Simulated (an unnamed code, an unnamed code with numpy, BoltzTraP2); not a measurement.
# ScRhN2 (invented, alpha-NaFeO2 type): hole mobility, acoustic against temperature, fitted and tested on a withheld row

System: ScRhN2 (invented, alpha-NaFeO2 type), 1 Sc, 1 Rh and 2 N in the cell, space group R-3m. Cell as run: a = 4.912, b = 4.912, c = 4.912 Å, angles 37.9, 37.9, 37.9°, 4 atoms. From the study “ScRhN2 (invented, alpha-NaFeO2 type): polar coupling, polarons and model mobilities”.

Method: DFT PBEsol, scalar-relativistic, plane waves, PAW (unnamed code). Settings shared by all rows: cutoff 420 eV. The relaxation-time mobilities include in-scattering, computed again from the inputs after a first pass without it. The continuum model cannot tell whether a carrier traps itself on a few atoms, as holes do in many halides and oxides. Two models stand side by side: the polaron model dresses the carrier and counts polar modes alone, while the relaxation-time model keeps the bare mass and adds acoustic and impurity scattering, so their mobilities need not agree. Hellwarth's formula also reads low where kT is well under the phonon energy, by about 3kT/2ħω. These are closed-form models on parabolic, isotropic bands, good for trends.

Models at n = N_ionised = 1e16 cm^-3; no intervalley or optical deformation scattering.

The table, with one value held back:

| temperature (K) | hole mobility, acoustic (cm²/Vs) |
| --- | --- |
| 100 | 166000 |
| 150 | 90300 |
| 200 | 58700 |
| 300 | 31900 |
| 400 | ? |
| 500 | 14800 |
| 700 | 8960 |

Q: Fit the rows given and predict the hole mobility, acoustic at temperature = 400 K.

**Law.** Phonon-limited mobilities often follow a power of the temperature over a limited range, a straight line of ln μ against ln T. Only rows from 200 K up are used. In symbols, ln μ = c0 + c1 ln T, with hole mobility, acoustic in cm²/Vs.

**Fit.** Least squares on 4 rows: the means are 5.94195 for ln T and 10.0134 for ln μ; the sums about the means are Sxx = 0.916402 and Sxy = -1.37545. So c1 = Sxy/Sxx = -1.5009 and c0 = 10.0134 − c1 × 5.94195 = 18.932.

| temperature (K) | ln T | ln μ | computed | fit | computed − fit |
| --- | --- | --- | --- | --- | --- |
| 200 | 5.2983 | 10.9802 | 58700 | 58675.7 | 24.3 |
| 300 | 5.7038 | 10.3704 | 31900 | 31925.7 | -25.7 |
| 500 | 6.2146 | 9.6024 | 14800 | 14831.5 | -31.5 |
| 700 | 6.5511 | 9.1005 | 8960 | 8950.4 | 9.6 |

The exponent is c1 = -1.5, so μ goes as T^-1.5 over this range. This recovers the T^(−3/2) law that the deformation-potential formula has built in.

**Prediction.** At temperature = 400 K, ln T = 5.9915, the fit gives ln μ = 9.9394, so the law predicts 20730.4 cm²/Vs. The computed value is 20700 cm²/Vs, 30.4 below the prediction (0.1 % of it). The row lies between fitted rows, so this is an interpolation.

Wall times in the study that this comes from, which may hold more runs than are used here (PBEsol, ScRhN2, 4 atoms), all on 2 threads of AMD EPYC 9R45 (Zen 5), shared host:

| program | run | k-mesh | cutoff | dense mesh | runs | wall time |
| --- | --- | --- | --- | --- | --- | --- |
| unnamed code | SCF | 9×9×9 | 420 eV | – | 1 | 0.85 s |
| unnamed code | cell relaxation | 9×9×9 | 420 eV | – | 1 | 5.5 s |
| unnamed code | cell relaxation | 15×15×15 | 420 eV | – | 2 | 11 to 14 s each |
| unnamed code | SCF, dense-mesh levels and bands, from a saved state | 15×15×15 | 420 eV | 18×18×18 | 1 | 6.4 s |
| unnamed code | SCF and states at listed k-points, from a saved state | 15×15×15 | 420 eV | – | 3 | 3.7 to 4.8 s each |
| BoltzTraP2 | BoltzTraP2 interpolation and integration | – | – | 18×18×18 | 1 | 4.7 s |
| unnamed code | relaxation of atoms and states at listed k-points | 12×12×12 | 420 eV | – | 6 | 4.2 to 14 s each |
| unnamed code | DFPT phonons | 15×15×15 | 420 eV | – | 1 | 4.9 min |

[Hosts, paths, dates, database ids (printed as entryN), source tags and the programs' standing remarks are cut or masked in the printed files.]
